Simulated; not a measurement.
# A CdBr2/MgI2 heterostructure: alignment and tunnelling, part 2 of 3

Aim: the band alignment of CdBr2/MgI2 and what a thin layer of the second crystal passes. The lead is CdBr2 1T layers and the layer set into it MgI2 1T layers, on a common net of side 4.0 Å (+0.0 % and -3.9 % against typed lattice constants near PBE's). Layer spacings come from each crystal relaxed along the normal on that net, and the joins take the mean spacing. The first steps treat the bulk crystals alone.

PBE+D3(BJ) DFT, plane waves, PAW files (the session's first sound run).

So far. Step 3 (Band edges, strain -0.0385, crystal MgI2 1T layers): The searched edges give 3.39 eV, under the 3.44 eV of the mesh, which misses an edge.

## 4. Relaxing along the normal, strain 0, crystal CdBr2 1T layers

This step: PBE+D3(BJ) DFT, plane waves, PAW files.

System of this step: CdBr2. Symmetry: P-3m1, No. 164, trigonal system. Conventional cell: a = 4.000 Å, b = 4.000 Å, c = 6.270 Å, α = 90.00°, β = 90.00°, γ = 120.00°. Br has 3 Cd at 2.78 Å nearest. Nearest to Cd lie 6 Br at 2.78 Å. Farther neighbours and most contacts between anions are not listed.

The crystal is held to the common net and relaxed along the normal.

Input file input.yaml:

```yaml
crystal:
  lattice:
    - [4.0, 0.0, 0.0]
    - [-2.0, 3.4641016151, 0.0]
    - [0.0, 0.0, 6.27]
  atoms:
    - { symbol: Br, position: [0.3333333333, 0.6666666667, 0.0] }
    - { symbol: Cd, position: [0.0, 0.0, 0.2472089314] }
    - { symbol: Br, position: [0.6666666667, 0.3333333333, 0.4944178628] }
kpoints:
  mp_grid: { grid: [8, 8, 4] }
scf:
  occupations: { method: fixed }
  max_iter: 120
hamiltonian:
  xc: pbe
  dispersion: d3bj
output: {}
relax:
  f_tol: 0.01
  max_steps: 40
  cell: { fix: [a, b, angles] }
```

Launch:

```bash
$ dft run input.yaml --threads 4 --pin off --max-ram 8192MiB --backend cpu --events-out ev --progress --plain --runs-dir out
```

Numbers of over 12 decimals in the logs are rounded to 6 here.

The log of the run:

```text
[...]
Crystal: 3 atoms, lattice volume = 86.880 Å³
Basis set: ecut = 420 eV, 1701 PW (Γ), exchange–correlation on 54×54×90 points (8 copies of the dense FFT grid, shifted against one another)
Bands: 21, of which v1, the nominal top of the filled ones, is band 17 counted from 1 (16 counted from 0)
Symmetry: 12 space group operations
[...]
k-points: 35 of 256
[...]
SCF iter   1: F=—  HF=-13824.244267 eV  |F-HF|=—  |Δ(HF+E_count)|=         —  Δρ=4.86e-4  dr2=3.80e-4  ethr=1.77e-3  ⟨swp⟩=5.3  Hψ=3000  notcnv=0  defer=69
[...]
SCF iter   6: F=-13824.245273 eV  HF=-13824.245273 eV  |F-HF|=7.32e-9  |Δ(HF+E_count)|=   7.63e-8  Δρ=1.63e-6  dr2=2.94e-9  ethr=1.59e-10  ⟨swp⟩=2.9  Hψ=2850  notcnv=0
SCF 1 converged in 6 iterations: F = -13824.245273 eV  dr2 = 2.94e-9
[...]
relax step   1: F+E_penalty+E_count = -13824.24527288 eV  Δ(F+E_penalty+E_count) = +0.000e0 eV  max|allowed force component| = 1.528e-1 eV/Å  Δτ_max = 0.0000 Å  P = +0.554 GPa  Ω = 86.880 Å³  fix = [a, b, alpha, beta, gamma]  reactions: a +0.470, b +0.470 GPa  (6 SCF iters, dr2 threshold 1.00e-7 eV, accepted)
Crystal: 3 atoms, lattice volume = 86.595 Å³
[...]
SCF iter   6: F=-13824.243755 eV  HF=-13824.243755 eV  |F-HF|=2.40e-8  |Δ(HF+E_count)|=   1.27e-6  Δρ=5.25e-6  dr2=3.92e-8  ethr=8.82e-10  ⟨swp⟩=5.0  Hψ=2721  notcnv=0
SCF 2 converged in 6 iterations: F = -13824.243755 eV  dr2 = 3.92e-8
relax step   2: F+E_penalty+E_count = -13824.24375522 eV  Δ(F+E_penalty+E_count) = +1.518e-3 eV  max|allowed force component| = 1.771e-1 eV/Å  Δτ_max = 0.0586 Å  P = -0.575 GPa  Ω = 86.595 Å³  energy of the carried Pulay correction = +4.933e-5 eV  fix = [a, b, alpha, beta, gamma]  (6 SCF iters, dr2 threshold 3.00e-7 eV, rejected (line search))
Crystal: 3 atoms, lattice volume = 86.873 Å³
[...]
SCF iter   9: F=-13824.249066 eV  HF=-13824.249066 eV  |F-HF|=3.64e-12  |Δ(HF+E_count)|=  1.04e-10  Δρ=3.52e-8  dr2=1.74e-12  ethr=1.00e-12  ⟨swp⟩=6.9  Hψ=3654  notcnv=0
SCF 3 converged in 9 iterations: F = -13824.249066 eV  dr2 = 1.74e-12
relax step   3: F+E_penalty+E_count = -13824.24906649 eV  Δ(F+E_penalty+E_count) = -3.794e-3 eV  max|allowed force component| = 1.771e-3 eV/Å  Δτ_max = 0.0253 Å  P = -0.007 GPa  Ω = 86.873 Å³  energy of the carried Pulay correction = +1.093e-6 eV  fix = [a, b, alpha, beta, gamma]  reactions: a -0.021, b -0.021 GPa  (9 SCF iters, accepted)
[...]
SCF iter   1: F=—  HF=-13824.249047 eV  |F-HF|=—  |Δ(HF+E_count)|=         —  Δρ=7.21e-7  dr2=2.37e-10  ethr=3.52e-7  ⟨swp⟩=4.5  Hψ=5342  notcnv=0  defer=69
eigensolver tolerance schedule: the retry pair's looser diagonalisation over-reported the residual by 503577.85 of it (diagonalisation noise at an unbounded share of the residual, at the tolerance the schedule requests for it); recorded, not acted on — ethr = c·dr2/N_el stays at c = 1.0e-1
[...]
SCF iter   2: F=—  HF=-13824.249066 eV  |F-HF|=—  |Δ(HF+E_count)|=   1.92e-5  Δρ=4.44e-7  dr2=1.03e-10  ethr=1.00e-12  ⟨swp⟩=4.5  Hψ=2409  notcnv=0  defer=69
[...]
SCF iter   4: F=-13824.249066 eV  HF=-13824.249066 eV  |F-HF|=7.28e-12  |Δ(HF+E_count)|=  3.64e-12  Δρ=1.31e-7  dr2=8.18e-12  ethr=1.00e-12  ⟨swp⟩=6.2  Hψ=3476  notcnv=0
SCF 4 converged in 4 iterations: F = -13824.249066 eV  dr2 = 8.18e-12
relax step   4: F+E_penalty+E_count = -13824.24906569 eV  Δ(F+E_penalty+E_count) = +7.944e-7 eV  max|allowed force component| = 1.771e-3 eV/Å  Δτ_max = 0.0000 Å  P = -0.008 GPa  Ω = 86.873 Å³  fix = [a, b, alpha, beta, gamma]  reactions: a -0.021, b -0.021 GPa  stress off target by 2.00e-2 GPa on what of the cell is left free  SCF on the basis re-selected at this cell (its energy is not comparable with the rows above)  (4 SCF iters)
basis re-selected at this cell: Δ(F+E_penalty+E_count) = +7.944e-7 eV, ΔP = -0.000 GPa vs the last step (what re-selecting the basis moved, of the pressure what is left beyond the Pulay correction that the steps carried, after the strain that the cell walked since its last selection, with what the two solves' SCF thresholds leave and, on support functions, any second-order correction that the steps lacked; it is no m [...]
SCF converged after 4 iterations
Free energy (F): -13824.249066 eV
[...]
Internal energy: -13824.249066 eV  (E = F + TS)
E sigma→0 (E₀):  -13824.249066 eV
Fermi energy:    4.162689 eV
[...]
--- Forces (eV/Å), atoms counted from 1 ---
  atom   1  Br     0.00000000     0.00000000     0.00177086
  atom   2  Cd     0.00000000    -0.00000000     0.00000000
  atom   3  Br     0.00000000    -0.00000000    -0.00177086
  max |Σ_I F_I| component: 4.34e-19 eV/Å
--- Stress (GPa, compression-positive) ---
       -0.021292       0.000000       0.000000
       -0.000000      -0.021292       0.000000
        0.000000       0.000000       0.019986
  P = ⅓ Tr σ = -0.0075 GPa (-0.075 kbar)
--- Relaxed structure (3 steps of the walk, 2 accepted, 1 SCFs on fresh bases) ---
[...]
cell:  # Å, volume = 86.8734 Å³
    - [4.000000, 0, 0]
    - [-2.000000, 3.464102, 0]
    - [0, 0, 6.269544]
  atoms:
    - { symbol: Br, position: [0.333333, 0.666667, -0.00403812] }
    - { symbol: Cd, position: [0, 0, 0.247209] }
    - { symbol: Br, position: [0.666667, 0.333333, 0.498456] }
```

Run time: 3 s. Hardware: 4 threads of Intel Xeon 6975P-C (Granite Rapids), shared host; peak memory 0.45 GiB; 9.5 s of CPU time.

Step by step:

| step | energy less that of the first step (eV) | largest force component (eV/Å) | pressure (GPa) | volume (Å³) |
| --- | --- | --- | --- | --- |
| 1 | 0.0000 | 0.1528 | 0.55 | 86.88 |
| 2 | 0.0015 | 0.1771 | -0.57 | 86.60 |
| 3 | -0.0038 | 0.0018 | -0.01 | 86.87 |
| 4* | -0.0038 | 0.0018 | -0.01 | 86.87 |

Relaxation steps marked * repeat the geometry before them on a plane-wave basis chosen anew for their cell, so energy and pressure can jump there. Relaxation step 2 was tried and not accepted.

The run keeps the 12 symmetry operations that it works with, so distortions that break them were not tested.

```
conventional cell, symmetrised  before  after  change
                         a (Å)   4.000  4.000  -0.0 %
                         b (Å)   4.000  4.000  -0.0 %
                         c (Å)   6.270  6.270  -0.0 %
              volume (Å³/atom)   28.96  28.96  -0.0 %
```

The atoms that moved most (Å, as changes of fractional coordinates times the final cell):

| atom | dx | dy | dz | length |
| --- | --- | --- | --- | --- |
| Br1 | 0.000 | 0.000 | -0.025 | 0.025 |
| Br3 | 0.000 | 0.000 | 0.025 | 0.025 |

Final coordinates:

```xyz
3
Lattice="4.0000 0.0000 0.0000 -2.0000 3.4641 0.0000 0.0000 0.0000 6.2695" Properties=species:S:1:pos:R:3 pbc="T T T"
Br    0.0000    2.3094   -0.0253
Cd    0.0000    0.0000    1.5499
Br    2.0000    1.1547    3.1251
```

This step gave:

```
free energy  : -13824.2491 eV
Fermi energy : 4.163 eV
pressure     : -0.007533 GPa
```

The relaxation ends with a largest force component of 0.0018 eV/Å.

## 5. The bulk crystal and its band edges, strain 0, crystal CdBr2 1T layers

This step: PBE DFT, plane waves, PAW files.

The band edges of the next crystal.

Input file input.yaml:

```yaml
crystal:
  lattice:
    - [4.0, 0.0, 0.0]
    - [-2.0, 3.4641016151, 0.0]
    - [0.0, 0.0, 6.2695442332]
  atoms:
    - { symbol: Br, position: [0.3333333333, 0.6666666667, -0.0040381244] }
    - { symbol: Cd, position: [0.0, 0.0, 0.2472089314] }
    - { symbol: Br, position: [0.6666666667, 0.3333333333, 0.4984559872] }
kpoints:
  mp_grid: { grid: [8, 8, 4] }
  band_path: { path: [VBM, CBM], npoints: 24 }
scf:
  occupations: { method: fixed }
  max_iter: 120
hamiltonian:
  xc: pbe
output:
  eigenvalues: true
checkpoint:
  write: CdBr2.run
  compress: false
  write_wavefunctions: false
```

The log of the run:

```text
[...]
Crystal: 3 atoms, lattice volume = 86.873 Å³
Basis set: ecut = 420 eV, 1701 PW (Γ)
Bands: 21, of which v1, the nominal top of the filled ones, is band 17 counted from 1 (16 counted from 0)
Symmetry: 12 space group operations
[...]
k-points: 35 of 256
[...]
SCF iter   1: F=—  HF=-13823.421449 eV  |F-HF|=—  |Δ(HF+E_count)|=         —  Δρ=4.78e-4  dr2=3.55e-4  ethr=1.77e-3  ⟨swp⟩=5.2  Hψ=2996  notcnv=0  defer=69
[...]
SCF iter   6: F=-13823.422447 eV  HF=-13823.422447 eV  |F-HF|=6.58e-9  |Δ(HF+E_count)|=   6.93e-8  Δρ=1.56e-6  dr2=2.56e-9  ethr=1.42e-10  ⟨swp⟩=5.5  Hψ=3229  notcnv=0
SCF 1 converged in 6 iterations: F = -13823.422447 eV  dr2 = 2.56e-9
[...]
SCF converged after 6 iterations
Free energy (F): -13823.422447 eV
[...]
Internal energy: -13823.422447 eV  (E = F + TS)
E sigma→0 (E₀):  -13823.422447 eV
Fermi energy:    4.162701 eV
[...]
--- Band table (eV; the first three rows and the last of 35) ---
  k-point 0: bands = [... 13 lower, 3.7461, 4.0178, 4.0178, 4.0463, 6.9736, 9.5938, 12.3861, 12.3861]
  k-point 1: bands = [... 13 lower, 3.6753, 3.6753, 4.0995, 4.0995, 7.6034, 9.5856, 12.2766, 12.2766]
  k-point 2: bands = [... 13 lower, 3.6251, 3.6251, 4.1608, 4.1608, 8.2234, 9.4992, 12.1765, 12.1765]
  k-point 34: bands = [... 13 lower, 1.9082, 2.2942, 3.9834, 4.0525, 8.6549, 10.9632, 11.3725, 12.8203]
```

It took 3.3 s on 4 threads; peak memory 0.41 GiB; 11 s of CPU time.

This step gave:

```yaml
free_energy: -13823.4224 eV
gap_on_the_k_mesh: 2.811 eV
gap_on_path: 2.811 eV, by band count; negative where bands overlap
edge_places_on_path: 0, 0.3350 1/A along the path
```

Electronic bands along the path, in eV, zero at the Fermi level (highest filled level under fixed occupations); v1 is the highest filled band, c1 the lowest empty one:

| point | v4 | v3 | v2 | v1 | c1 | c2 | c3 |
| --- | --- | --- | --- | --- | --- | --- | --- |
| VBM | -0.65 | -0.55 | -0.30 | 0.00 | 3.81 | 5.79 | 7.72 |
| halfway | -0.52 | -0.33 | -0.17 | -0.06 | 3.15 | 5.54 | 8.05 |
| CBM | -0.42 | -0.14 | -0.14 | -0.12 | 2.81 | 5.43 | 8.22 |

The searched edges give 2.81 eV, as on the mesh.

## 6. Transmission through the layer, stack CdBr2 12 / MgI2 3, barrier thickness 6.75 Å

This step: PBE DFT, plane waves, PAW files; ballistic transmission by layer matching, the first crystal as both leads.

System of this step: CdBr2 (12) / MgI2 (3). The cell holds 15 atoms: 8 Br, 4 Cd, 2 I and 1 Mg. Its edges and angles: a = 4.000 Å, b = 4.000 Å, c = 32.013 Å, α = 90.0°, β = 90.0°, γ = 120.0°. Regions: 0: CdBr2, 12 atoms (8 Br and 4 Cd); 1: MgI2, 3 atoms (2 I and 1 Mg). The structure's axis is c.

The layer is set into the first crystal, whose middle serves as both leads. T(E) is solved over a window about the lead's gap, at the wavevectors (0, 0) and (0, 0.1042).

Input file input.yaml:

```yaml
crystal:
  lattice:
    - [4.0, 0.0, 0.0]
    - [-2.0, 3.4641016151, 0.0]
    - [0.0, 0.0, 32.0129935573]
  atoms:
    - { symbol: Br, position: [0.3333333333, 0.6666666667, 0.0] }
    - { symbol: Cd, position: [0.0, 0.0, 0.0492051619] }
    - { symbol: Br, position: [0.6666666667, 0.3333333333, 0.0984103237] }
    - { symbol: Br, position: [0.3333333333, 0.6666666667, 0.1958437352] }
    - { symbol: Cd, position: [0.0, 0.0, 0.2450488971] }
    - { symbol: Br, position: [0.6666666667, 0.3333333333, 0.2942540589] }
    - { symbol: Br, position: [0.3333333333, 0.6666666667, 0.3916874704] }
    - { symbol: Cd, position: [0.0, 0.0, 0.4408926323] }
    - { symbol: Br, position: [0.6666666667, 0.3333333333, 0.4900977941] }
    - { symbol: Br, position: [0.3333333333, 0.6666666667, 0.5875312056] }
    - { symbol: Cd, position: [0.0, 0.0, 0.6367363675] }
    - { symbol: Br, position: [0.6666666667, 0.3333333333, 0.6859415293] }
    - { symbol: I, position: [0.3333333333, 0.6666666667, 0.7892394853] }
    - { symbol: Mg, position: [0.0, 0.0, 0.8429707647] }
    - { symbol: I, position: [0.6666666667, 0.3333333333, 0.896702044] }
kpoints:
  mp_grid: { grid: [8, 8, 1] }
scf:
  occupations: { method: fixed }
  max_iter: 120
hamiltonian:
  xc: pbe
output:
  eigenvalues: true
  transmission:
    leads: [[4, 7]]
    kpoints: [[0.0, 0.0], [0.0, 0.1042]]
    e_range: [-1.5, 4.8]
    de: 0.08
  write_potential: true
  write_density: true
  volumetric_format: npy
```

The log of the run:

```text
[...]
Crystal: 15 atoms, lattice volume = 443.585 Å³
Basis set: ecut = 420 eV, 8711 PW (Γ)
Bands: 108, of which v1, the nominal top of the filled ones, is band 90 counted from 1 (89 counted from 0)
Symmetry: 12 space group operations
[...]
k-points: 10 of 64
[...]
SCF iter   1: F=—  HF=-72246.386889 eV  |F-HF|=—  |Δ(HF+E_count)|=         —  Δρ=6.79e-4  dr2=6.48e-2  ethr=1.77e-3  ⟨swp⟩=5.8  Hψ=3538  notcnv=0  defer=156
[...]
SCF iter   8: F=-72246.369048 eV  HF=-72246.369048 eV  |F-HF|=3.20e-8  |Δ(HF+E_count)|=   9.35e-8  Δρ=2.45e-6  dr2=3.44e-8  ethr=5.56e-11  ⟨swp⟩=19.6  Hψ=6413  notcnv=0
SCF 1 converged in 8 iterations: F = -72246.369048 eV  dr2 = 3.44e-8
[...]
transmission: 12 of 110 steps passed
transmission: 22 of 110 steps passed
[...]
transmission: 110 of 110 steps passed
SCF converged after 8 iterations
Free energy (F): -72246.369048 eV
[...]
Internal energy: -72246.369048 eV  (E = F + TS)
E sigma→0 (E₀):  -72246.369048 eV
Fermi energy:    5.361052 eV
[...]
--- Band table (eV; the first three rows and the last of 10) ---
  k-point 0: bands = [... 86 lower, 5.1020, 5.1020, 5.3611, 5.3611, 7.1934, 7.5606, 7.8419, 8.2262, ... 14 higher]
  k-point 1: bands = [... 86 lower, 4.6409, 4.7799, 4.9020, 5.2864, 7.7560, 7.9713, 8.1723, 8.3924, ... 14 higher]
  k-point 2: bands = [... 86 lower, 4.2398, 4.5328, 4.6031, 5.0620, 8.2450, 8.3441, 8.4929, 8.6107, ... 14 higher]
  k-point 9: bands = [... 86 lower, 4.0330, 4.1056, 4.2920, 4.4071, 8.3723, 8.4865, 8.5955, 8.7294, ... 14 higher]
--- Transmission ---
  basis      : 121 plane waves across, 55 finite elements along
  points     : 2, as listed
  energies   : 79 from -1.500000 to 4.740000 eV about the Fermi level, 0.080000 eV apart; the leads are filled to 0.916155 eV, and channels, transmission and decay are at 0.900000 eV
  crystal 0  : Br2Cd1, at the sites [4, 7], period 6.2695 Å, over 25.08 Å; its Hamiltonian steps by up to 11.5 meV
    offset         : up to 0.0000 Å between an atom of the period and one for which it stands
    channels       : 0.000000e0 a spin
    conductance    : none, the energies end too early or step too widely for 300 K: set another output.transmission.e_range or a lower de, or, where they end at an eighth of basis.ecutwfc, a higher one
    slowest decay  : 0.2038 /Å at (0.0000, 0.0000)
  junction   : crystal 0 to crystal 0, 10.98 to 36.72 Å
    transmission   : 0.000000e0 a spin
[...]
```

It took 19 s on 4 threads; peak memory 1.4 GiB; 59 s of CPU time.

This step gave:

```yaml
free_energy: -72246.3690 eV
fermi_energy: 5.361 eV
gap_on_the_k_mesh: 1.832 eV
potential_step_in_the_lower_lead: 11.5 meV
slowest_decay_in_the_lead_at_its_filling_level: 0.2038 Å⁻¹
```

One spin. Table of transmission, mean over the listed wavevectors by energy, zero at the highest filled level on the SCF mesh:

| energy (eV) | transmission, mean over the listed wavevectors |
| --- | --- |
| -1.50 | 0.594 |
| -1.26 | 0.201 |
| -1.10 | 8.4e-5 |
| -0.86 | 0 |
| -0.62 | 0 |
| -0.46 | 0 |
| -0.22 | 0 |
| 0.02 | 0 |
| 0.26 | 0 |
| 0.42 | 0 |
| 0.66 | 0 |
| 0.90 | 0 |
| 1.06 | 0 |
| 1.30 | 0 |
| 1.54 | 0 |
| 1.70 | 0 |
| 1.94 | 0.0492 |
| 2.18 | 0.0760 |
| 2.34 | 0.108 |
| 2.50 | 0.116 |
| 2.58 | 0.112 |
| 2.82 | 0.0715 |
| 2.98 | 0.0170 |
| 3.22 | 0 |
| 3.46 | 0 |
| 3.70 | 0 |
| 3.86 | 0 |
| 4.10 | 0 |
| 4.26 | 0.182 |
| 4.34 | 0.150 |
| 4.50 | 0 |
| 4.74 | 0.194 |

Lower lead, k parallel (0, 0); values up to 1.5 1/Å, a degenerate pair printed once or twice; energies at which all values exceed this have no row. Im kz of the slowest decaying states against energy, zero at the highest filled level on the SCF mesh:

| energy (eV) | decay 1 (Å⁻¹) | decay 2 (Å⁻¹) | decay 3 (Å⁻¹) | decay 4 (Å⁻¹) |
| --- | --- | --- | --- | --- |
| -1.5000 | 1.16 | 1.46 | - | - |
| -1.2600 | 0.119 | 1.14 | 1.45 | - |
| -1.0200 | 0.110 | 0.230 | 1.12 | 1.45 |
| -0.7800 | 0.160 | 0.450 | 1.10 | 1.44 |
| -0.4600 | 0.197 | 0.582 | 1.07 | 1.43 |
| -0.2200 | 0.213 | 0.643 | 1.05 | 1.43 |
| 0.0200 | 0.222 | 0.688 | 1.03 | 1.42 |
| 0.2600 | 0.225 | 0.722 | 1.00 | 1.42 |
| 0.5000 | 0.222 | 0.747 | 0.980 | 1.38 |
| 0.7400 | 0.213 | 0.767 | 0.957 | 1.35 |
| 0.9800 | 0.198 | 0.782 | 0.932 | 1.32 |
| 1.2200 | 0.173 | 0.793 | 0.907 | 1.29 |
| 1.4600 | 0.133 | 0.801 | 0.881 | 1.27 |
| 1.7800 | 0.808 | 0.844 | 1.23 | 1.40 |
| 2.0200 | 0.810 | 0.816 | 1.21 | 1.40 |
| 2.2600 | 0.785 | 0.809 | 1.18 | 1.41 |
| 2.5000 | 0.754 | 0.807 | 1.16 | 1.41 |
| 2.7400 | 0.720 | 0.804 | 1.13 | 1.42 |
| 2.9800 | 0.00543 | 0.683 | 0.798 | 1.11 |
| 3.2200 | 0.126 | 0.643 | 0.791 | 1.08 |
| 3.4600 | 0.166 | 0.598 | 0.782 | 1.06 |
| 3.7800 | 0.187 | 0.525 | 0.767 | 1.02 |
| 4.0200 | 0.175 | 0.450 | 0.754 | 0.996 |
| 4.2600 | 0.315 | 0.739 | 0.970 | - |
| 4.5000 | 0.268 | 0.721 | 0.944 | 1.40 |

Lower lead, k parallel (0, 0.1042); values up to 1.5 1/Å, a degenerate pair printed once or twice; energies at which all values exceed this have no row. Im kz of the slowest decaying states against energy, zero at the highest filled level on the SCF mesh:

```
energy (eV)  decay 1 (Å⁻¹)  decay 2 (Å⁻¹)  decay 3 (Å⁻¹)  decay 4 (Å⁻¹)
    -1.5000         0.0971          0.170           1.19           1.45
    -1.2600         0.0706          0.216           1.17           1.44
    -1.0200          0.108          0.209          0.392           1.15
    -0.7800          0.184          0.420          0.486           1.13
    -0.4600          0.234          0.550          0.567           1.11
    -0.2200          0.256          0.609          0.611           1.09
     0.0200          0.270          0.641          0.656           1.07
     0.2600          0.278          0.665          0.691           1.05
     0.5000          0.280          0.683          0.718           1.03
     0.7400          0.277          0.696          0.739           1.01
     0.9800          0.269          0.706          0.754          0.988
     1.2200          0.255          0.712          0.766          0.966
     1.4600          0.233          0.715          0.774          0.942
     1.7800          0.186          0.715          0.781          0.910
     2.0200          0.123          0.713          0.783          0.884
     2.2600          0.709          0.782          0.856           1.16
     2.5000          0.703          0.779          0.827           1.14
     2.7400          0.696          0.775          0.796           1.11
     2.9800          0.688          0.763          0.768           1.09
     3.2200          0.121          0.678          0.728          0.760
     3.4600          0.186          0.667          0.689          0.749
     3.7800          0.229          0.631          0.652          0.733
     4.0200          0.243          0.580          0.639          0.719
     4.2600          0.238          0.519          0.625          0.703
     4.5000          0.199          0.436          0.610          0.685
```

At the listed wavevectors the lead's channels close after -1.10 eV and open again at +1.78 eV (grid energies). At +1.98 eV, 0.2 eV over the upper of these grid energies, the mean transmission is 0.055, and at -1.30 eV it is 0.26. In the worse lead the potential repeats within 12 meV, which the program lets pass.

(Continued in part 3 of 3.)

[Logs are printed without paths, hosts, clocks, repeated set-up lines and the standing remarks that a program may print on its own settings, such as how far it seeks lower states.]

[Hosts, paths, dates, database ids (printed as entryN), source tags and the programs' standing remarks are cut or masked in the printed files.]
